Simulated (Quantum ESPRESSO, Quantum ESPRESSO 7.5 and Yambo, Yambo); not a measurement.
# Quasiparticle gap of GeSe (puckered monolayer (GeS type)) in Yambo

How does a plane-wave GW calculation on GeSe (puckered monolayer (GeS type)) run from the first input to the gap?

Calculated with Quantum ESPRESSO 7.5 and Yambo 5.3.0; PBE and many-body steps on it, plane waves.

### 1. The structure

The cell holds 4 atoms: 2 Ge and 2 Se. Cell: a = 4.264 Å, b = 3.978 Å, c = 14.000 Å, α = 90.0°, β = 90.0°, γ = 90.0°. Vacuum lies along c.

The structure was relaxed with PBE. The runs that relaxed it are not among those shown.

### 2. Ground state

This step: Quantum ESPRESSO 7.5; DFT, PBE, plane waves, norm-conserving pseudopotentials.

The ground-state density comes first.

pw.in

```
&control
  calculation = 'scf'
  prefix = 'x'
  outdir = 'o'
  pseudo_dir = 'pseudo'
/
&system
  ibrav = 0
  nat = 4
  ntyp = 2
  ecutwfc = 116.0
  nbnd = 52
  force_symmorphic = .true.
/
&electrons
  conv_thr = 1e-10
  electron_maxstep = 80
  mixing_beta = 0.5
/
ATOMIC_SPECIES
  Ge 72.63 Ge.upf
  Se 78.971 Se.upf
CELL_PARAMETERS angstrom
  4.2642688450 0.0000000000 0.0000000000
  0.0000000000 3.9777606120 0.0000000000
  0.0000000000 0.0000000000 14.0000000000
ATOMIC_POSITIONS crystal
  Ge 0.0923255785 0.0000000000 0.5864094126
  Se 0.5076744214 0.5000000000 0.5932777067
  Ge 0.5923255785 0.5000000000 0.4135901136
  Se 0.0076744214 0.0000000000 0.4067218195
K_POINTS automatic
  8 8 1 0 0 0
```

The run is started by

```sh
OMP_NUM_THREADS=1 mpirun -n 8 pw.x -nk 8 -in pw.in > pw.out
```

The log of the run:

```text
Program PWSCF v.7.5 starts

     This program is part of the open-source Quantum ESPRESSO suite
     for quantum simulation of materials; please cite
         "P. Giannozzi et al., J. Phys.:Condens. Matter 21 395502 (2009);
         "P. Giannozzi et al., J. Phys.:Condens. Matter 29 465901 (2017);
         "P. Giannozzi et al., J. Chem. Phys. 152 154105 (2020);
     in publications or presentations arising from this work. More details at
     Message from routine setup:
     using ibrav=0 with symmetry is DISCOURAGED, use correct ibrav instead

     G-vector sticks info

     bravais-lattice index     =            0
     lattice parameter (alat)  =       8.0583  a.u.
     unit-cell volume          =    1602.5362 (a.u.)^3
     number of atoms/cell      =            4
     number of atomic types    =            2
     number of electrons       =        92.00
     number of Kohn-Sham states=           52
     kinetic-energy cutoff     =     116.0000  Ry
     charge density cutoff     =     464.0000  Ry
     scf convergence threshold =      1.0E-10
     mixing beta               =       0.5000
     number of iterations used =            8  plain     mixing
     Exchange-correlation= PBE
                           (   1   4   3   4   0   0   0)

     celldm(1)=   8.058300  celldm(2)=   0.000000  celldm(3)=   0.000000
     celldm(4)=   0.000000  celldm(5)=   0.000000  celldm(6)=   0.000000

     crystal axes: (cart. coord. in units of alat)
               a(1) = (   1.000000   0.000000   0.000000 )
               a(2) = (   0.000000   0.932812   0.000000 )
               a(3) = (   0.000000   0.000000   3.283095 )

     reciprocal axes: (cart. coord. in units 2 pi/alat)
               b(1) = (  1.000000  0.000000  0.000000 )
               b(2) = (  0.000000  1.072028  0.000000 )
               b(3) = (  0.000000  0.000000  0.304591 )
     Pseudo is Norm-conserving + core correction, Zval = 22.0
     Generated using ONCVPSP code by D. R. Hamann
     Using radial grid of 1560 points,  6 beta functions with:
     Pseudo is Norm-conserving + core correction, Zval = 24.0
     Generated using ONCVPSP code by D. R. Hamann
     Using radial grid of 1214 points,  6 beta functions with:
     Ge               22.00    72.63000     Ge( 1.00)
     Se               24.00    78.97100     Se( 1.00)

      2 Sym. Ops. (no inversion) found

   Cartesian axes

     site n.     atom                  positions (alat units)
         1        Ge     tau(   1) = (   0.0923256   0.0000000   1.9252378  )
         2        Se     tau(   2) = (   0.5076744   0.4664059   1.9477871  )
         3        Ge     tau(   3) = (   0.5923256   0.4664059   1.3578557  )
         4        Se     tau(   4) = (   0.0076744   0.0000000   1.3353064  )

     number of k points=    25
                       cart. coord. in units 2pi/alat
        k(    1) = (   0.0000000   0.0000000   0.0000000), wk =   0.0312500
        k(    2) = (   0.0000000   0.1340034   0.0000000), wk =   0.0625000
        k(    3) = (   0.0000000   0.2680069   0.0000000), wk =   0.0625000
        k(    4) = (   0.0000000   0.4020103   0.0000000), wk =   0.0625000
        k(    5) = (   0.0000000  -0.5360138   0.0000000), wk =   0.0312500
        k(    6) = (   0.1250000   0.0000000   0.0000000), wk =   0.0625000
        k(    7) = (   0.1250000   0.1340034   0.0000000), wk =   0.1250000
        k(    8) = (   0.1250000   0.2680069   0.0000000), wk =   0.1250000
        k(    9) = (   0.1250000   0.4020103   0.0000000), wk =   0.1250000
        k(   10) = (   0.1250000  -0.5360138   0.0000000), wk =   0.0625000
     [... 13 further rows ...]
        k(   24) = (  -0.5000000   0.4020103   0.0000000), wk =   0.0625000
        k(   25) = (  -0.5000000  -0.5360138   0.0000000), wk =   0.0312500

     Dense  grid:   270529 G-vectors     FFT dimensions: (  60,  54, 192)

     Initial potential from superposition of free atoms

     starting charge      91.9982, renormalised to      92.0000
     Starting wfcs are   52 randomized atomic wfcs

     per-process dynamical memory:   287.1 Mb

     Self-consistent Calculation

     iteration #  1     ecut=   116.00 Ry     beta= 0.50

     Threshold (ethr) on eigenvalues was too large:
     Diagonalizing with lowered threshold

     total energy              =   -2471.67342354 Ry
     estimated scf accuracy    <       0.07379868 Ry

     iteration #  2     ecut=   116.00 Ry     beta= 0.50

     total energy              =   -2471.68790878 Ry
     estimated scf accuracy    <       0.01329288 Ry

     iteration #  3     ecut=   116.00 Ry     beta= 0.50

     total energy              =   -2471.69002720 Ry
     estimated scf accuracy    <       0.00172908 Ry

     iteration #  4     ecut=   116.00 Ry     beta= 0.50

     total energy              =   -2471.69013301 Ry
     estimated scf accuracy    <       0.00006062 Ry

     iteration #  5     ecut=   116.00 Ry     beta= 0.50

     total energy              =   -2471.69014171 Ry
     estimated scf accuracy    <       0.00001232 Ry

     iteration #  6     ecut=   116.00 Ry     beta= 0.50

     total energy              =   -2471.69014342 Ry
     estimated scf accuracy    <       0.00000160 Ry

     iteration #  7     ecut=   116.00 Ry     beta= 0.50

     total energy              =   -2471.69014360 Ry
     estimated scf accuracy    <       0.00000303 Ry

     iteration #  8     ecut=   116.00 Ry     beta= 0.50

     total energy              =   -2471.69014402 Ry
     estimated scf accuracy    <       0.00000005 Ry

     iteration #  9     ecut=   116.00 Ry     beta= 0.50

     total energy              =   -2471.69014403 Ry
     estimated scf accuracy    <          4.7E-09 Ry

     iteration # 10     ecut=   116.00 Ry     beta= 0.50

     total energy              =   -2471.69014403 Ry
     estimated scf accuracy    <          1.7E-10 Ry

     iteration # 11     ecut=   116.00 Ry     beta= 0.50

     End of self-consistent calculation

          k = 0.0000 0.0000 0.0000 ( 33753 PWs)   bands (ev):

  -206.7356-206.7356-162.5737-162.5737-146.2237-146.2237-146.2217-146.2217
  -146.1900-146.1899-109.7191-109.7191-109.7181-109.7181-109.6844-109.6844
   -46.3992 -46.3992 -46.3990 -46.3989 -46.3710 -46.3709 -46.3672 -46.3671
   -46.3586 -46.3584 -23.4419 -23.4393 -23.4367 -23.4363 -23.4202 -23.4108
   -23.4075 -23.4032 -23.4012 -23.3955 -12.9027 -11.5653  -6.1607  -4.8070
    -2.6971  -2.2651  -2.0625  -0.6824  -0.6813   0.3843   2.7706   3.9645
     4.6175   5.0035   5.2549   6.4413

          k = 0.0000 0.1340 0.0000 ( 33784 PWs)   bands (ev):

  -206.7356-206.7356-162.5737-162.5737-146.2237-146.2237-146.2217-146.2217
  -146.1900-146.1899-109.7191-109.7191-109.7181-109.7181-109.6844-109.6844
   -46.3992 -46.3992 -46.3990 -46.3988 -46.3710 -46.3709 -46.3672 -46.3671
   -46.3586 -46.3584 -23.4413 -23.4397 -23.4367 -23.4362 -23.4198 -23.4111
   -23.4076 -23.4037 -23.4008 -23.3955 -12.8075 -11.5275  -6.3791  -5.0590
    -2.7048  -2.2302  -1.9296  -0.8145  -0.2875   0.3388   2.7906   4.3043
     4.3772   4.6919   5.1437   6.0094

          k = 0.0000 0.2680 0.0000 ( 33846 PWs)   bands (ev):

  -206.7356-206.7356-162.5737-162.5737-146.2237-146.2237-146.2217-146.2217
  -146.1900-146.1899-109.7191-109.7191-109.7181-109.7181-109.6844-109.6844
   -46.3992 -46.3992 -46.3989 -46.3988 -46.3710 -46.3709 -46.3673 -46.3672
   -46.3585 -46.3584 -23.4408 -23.4406 -23.4369 -23.4351 -23.4185 -23.4119
   -23.4077 -23.4048 -23.3996 -23.3954 -12.5369 -11.4594  -6.8509  -5.7267
    -2.5490  -2.0211  -1.5999  -0.7318   0.1525   0.2336   2.9273   3.2157
     3.7645   4.4640   5.0073   5.5294

          k = 0.0000 0.4020 0.0000 ( 33830 PWs)   bands (ev):

     [... further k-points ...]

     highest occupied, lowest unoccupied level (ev):     1.1477    2.3559

!    total energy              =   -2471.69014403 Ry
     estimated scf accuracy    <          6.3E-11 Ry

     The total energy is the sum of the following terms:
     one-electron contribution =   -5647.30985943 Ry
     hartree contribution      =    2731.35774360 Ry
     xc contribution           =    -225.30286795 Ry
     ewald contribution        =     669.56483975 Ry

     convergence has been achieved in  11 iterations

     XML data file, charge density, pseudopotentials, collected wavefunctions

=------------------------------------------------------------------------------=
   JOB DONE.
=------------------------------------------------------------------------------=
```

The job ended after 2.1 min (8 MPI ranks of Arm Neoverse V2, shared host; peak memory 3.4 GiB).

Numbers from this step:

| Item | Value |
| --- | --- |
| total energy | -33629.0576 eV |
| gap | 1.208 eV |
| k of the valence top | 0.375, 0, 0 |
| k of the conduction bottom | 0.375, 0, 0 |
| least direct gap | 1.208 eV |

The gap is direct, at (0.375, 0.000, 0.000).

### 3. Bands along the symmetry lines

The cheap functional maps the bands first; the places of the edges decide which points the dearer methods must see.

pw.in

```
&control
  calculation = 'bands'
  prefix = 'x'
  outdir = 'o'
  pseudo_dir = 'pseudo'
/
&system
  ibrav = 0
  nat = 4
  ntyp = 2
  ecutwfc = 116.0
  nbnd = 52
  force_symmorphic = .true.
/
&electrons
  conv_thr = 1e-9
  electron_maxstep = 80
  diago_full_acc = .true.
  diago_thr_init = 5e-6
/
ATOMIC_SPECIES
  Ge 72.63 Ge.upf
  Se 78.971 Se.upf
CELL_PARAMETERS angstrom
  4.2642688450 0.0000000000 0.0000000000
  0.0000000000 3.9777606120 0.0000000000
  0.0000000000 0.0000000000 14.0000000000
ATOMIC_POSITIONS crystal
  Ge 0.0923255785 0.0000000000 0.5864094126
  Se 0.5076744214 0.5000000000 0.5932777067
  Ge 0.5923255785 0.5000000000 0.4135901136
  Se 0.0076744214 0.0000000000 0.4067218195
K_POINTS crystal
  33
  0.00000000 0.00000000 0.00000000 1
  0.06250000 0.00000000 0.00000000 1
  0.12500000 0.00000000 0.00000000 1
  0.18750000 0.00000000 0.00000000 1
  0.25000000 0.00000000 0.00000000 1
  0.31250000 0.00000000 0.00000000 1
  0.37500000 0.00000000 0.00000000 1
  0.43750000 0.00000000 0.00000000 1
  0.50000000 0.00000000 0.00000000 1
  0.50000000 0.06250000 0.00000000 1
  0.50000000 0.12500000 0.00000000 1
  0.50000000 0.18750000 0.00000000 1
  0.50000000 0.25000000 0.00000000 1
  0.50000000 0.31250000 0.00000000 1
  0.50000000 0.37500000 0.00000000 1
  0.50000000 0.43750000 0.00000000 1
  0.50000000 0.50000000 0.00000000 1
  0.43750000 0.50000000 0.00000000 1
  0.37500000 0.50000000 0.00000000 1
  0.31250000 0.50000000 0.00000000 1
  0.25000000 0.50000000 0.00000000 1
  0.18750000 0.50000000 0.00000000 1
  0.12500000 0.50000000 0.00000000 1
  0.06250000 0.50000000 0.00000000 1
  0.00000000 0.50000000 0.00000000 1
  0.00000000 0.43750000 0.00000000 1
  0.00000000 0.37500000 0.00000000 1
  0.00000000 0.31250000 0.00000000 1
  0.00000000 0.25000000 0.00000000 1
  0.00000000 0.18750000 0.00000000 1
  0.00000000 0.12500000 0.00000000 1
  0.00000000 0.06250000 0.00000000 1
  0.00000000 0.00000000 0.00000000 1
```

The log of the run:

```text
[banner, memory and clock lines left out]
Program PWSCF v.7.5 starts

     Atomic positions and unit cell read from directory:
     o/x.save/

     Message from routine setup:
     using ibrav=0 with symmetry is DISCOURAGED, use correct ibrav instead

     G-vector sticks info

     bravais-lattice index     =            0
     lattice parameter (alat)  =       8.0583  a.u.
     unit-cell volume          =    1602.5362 (a.u.)^3
     number of atoms/cell      =            4
     number of atomic types    =            2
     number of electrons       =        92.00
     number of Kohn-Sham states=           52
     kinetic-energy cutoff     =     116.0000  Ry
     charge density cutoff     =     464.0000  Ry
     Exchange-correlation= PBE
                           (   1   4   3   4   0   0   0)

     celldm(1)=   8.058300  celldm(2)=   0.000000  celldm(3)=   0.000000
     celldm(4)=   0.000000  celldm(5)=   0.000000  celldm(6)=   0.000000

     crystal axes: (cart. coord. in units of alat)
               a(1) = (   1.000000   0.000000   0.000000 )
               a(2) = (   0.000000   0.932812   0.000000 )
               a(3) = (   0.000000   0.000000   3.283095 )

     reciprocal axes: (cart. coord. in units 2 pi/alat)
               b(1) = (  1.000000  0.000000  0.000000 )
               b(2) = (  0.000000  1.072028  0.000000 )
               b(3) = (  0.000000  0.000000  0.304591 )
     Pseudo is Norm-conserving + core correction, Zval = 22.0
     Generated using ONCVPSP code by D. R. Hamann
     Using radial grid of 1560 points,  6 beta functions with:
     Pseudo is Norm-conserving + core correction, Zval = 24.0
     Generated using ONCVPSP code by D. R. Hamann
     Using radial grid of 1214 points,  6 beta functions with:
     Ge               22.00    72.63000     Ge( 1.00)
     Se               24.00    78.97100     Se( 1.00)

      2 Sym. Ops. (no inversion) found

   Cartesian axes

     site n.     atom                  positions (alat units)
         1        Ge     tau(   1) = (   0.0923256   0.0000000   1.9252378  )
         2        Se     tau(   2) = (   0.5076744   0.4664059   1.9477871  )
         3        Ge     tau(   3) = (   0.5923256   0.4664059   1.3578557  )
         4        Se     tau(   4) = (   0.0076744   0.0000000   1.3353064  )

     number of k points=    33
                       cart. coord. in units 2pi/alat
        k(    1) = (   0.0000000   0.0000000   0.0000000), wk =   0.0606061
        k(    2) = (   0.0625000   0.0000000   0.0000000), wk =   0.0606061
        k(    3) = (   0.1250000   0.0000000   0.0000000), wk =   0.0606061
[...]
[... 21 further rows ...]
        k(   32) = (   0.0000000   0.0670017   0.0000000), wk =   0.0606061
        k(   33) = (   0.0000000   0.0000000   0.0000000), wk =   0.0606061

     Dense  grid:   270529 G-vectors     FFT dimensions: (  60,  54, 192)

     The potential is recalculated from file :
     o/x.save/charge-density

     Starting wfcs are   52 randomized atomic wfcs

     Band Structure Calculation

     End of band structure calculation

          k = 0.0000 0.0000 0.0000 ( 33753 PWs)   bands (ev):

  -206.7356-206.7355-162.5736-162.5736-146.2237-146.2237-146.2217-146.2216
  -146.1900-146.1899-109.7190-109.7190-109.7181-109.7180-109.6843-109.6843
   -46.3992 -46.3991 -46.3990 -46.3988 -46.3710 -46.3709 -46.3672 -46.3671
   -46.3586 -46.3583 -23.4418 -23.4392 -23.4367 -23.4362 -23.4201 -23.4107
   -23.4074 -23.4031 -23.4011 -23.3954 -12.9026 -11.5653  -6.1607  -4.8070
[...]
4.6175   5.0035   5.2550   6.4413

          k = 0.0625 0.0000 0.0000 ( 33745 PWs)   bands (ev):

  -206.7356-206.7355-162.5736-162.5736-146.2237-146.2237-146.2217-146.2216
[...]
4.5097   5.0333   5.1180   6.3575

          k = 0.1250 0.0000 0.0000 ( 33755 PWs)   bands (ev):

[...]
4.2016   4.7713   5.1247   6.0036

[...]
k = 0.0000 0.0670 0.0000 ( 33789 PWs)   bands (ev):

[...]
4.5661   5.0331   5.0807   6.3501

          k = 0.0000 0.0000 0.0000 ( 33753 PWs)   bands (ev):

  -206.7356-206.7355-162.5736-162.5736-146.2237-146.2237-146.2217-146.2216
  -146.1900-146.1899-109.7190-109.7190-109.7181-109.7180-109.6843-109.6843
[...]
-23.4074 -23.4031 -23.4011 -23.3954 -12.9026 -11.5653  -6.1607  -4.8070
    -2.6970  -2.2651  -2.0624  -0.6823  -0.6812   0.3844   2.7706   3.9646
     4.6175   5.0035   5.2550   6.3671

     XML data file, pseudopotentials, collected wavefunctions
```

Wall time 32 s (8 MPI ranks); peak memory 2.6 GiB; 4.3 min of CPU time.

Numbers from this step:

| Property | Result |
| --- | --- |
| gap | 1.208 eV |
| k of the valence top | 0.375, 0, 0 |
| k of the conduction bottom | 0, 0.4375, 0 |
| least direct gap | 1.208 eV |

The gap is 1.208 eV, as in the run before at this level.

The electronic bands at the labelled points (eV, zero at the top of the highest filled band):

```csv
point,band 43,band 44,band 45,band 46,band 47,band 48,band 49,band 50
Γ,-3.21,-1.83,-1.83,-0.76,1.62,2.82,3.47,3.86
halfway,-2.56,-1.68,-1.15,-0.68,1.82,2.08,2.76,3.04
X,-1.95,-1.95,-0.44,-0.44,1.58,1.58,2.26,2.26
halfway,-2.75,-2.75,-1.45,-1.45,2.91,2.91,3.51,3.51
S,-3.67,-3.67,-1.82,-1.82,3.18,3.18,5.09,5.09
halfway,-2.90,-2.90,-1.60,-1.60,2.77,2.77,3.35,3.35
Y,-2.12,-2.12,-0.81,-0.81,1.46,1.46,1.87,1.87
halfway,-2.75,-1.88,-1.00,-0.91,1.78,2.07,2.62,3.32
Γ,-3.21,-1.83,-1.83,-0.76,1.62,2.82,3.47,3.86
```

(Part 1 of 3 ends here.)

[Paths, hosts, dates, memory and timing lines, banners, echoed tables and standing remarks are left out of the program output.]

[Logs are printed without paths, hosts, clocks, repeated set-up lines and the standing remarks that a program may print on its own settings, such as how far it seeks lower states.]

[Runs of the session that timed out or met a known fault of the program may be left out.]

[Hosts, paths, dates, database ids (printed as entryN), source tags and the programs' standing remarks are cut or masked in the printed files.]
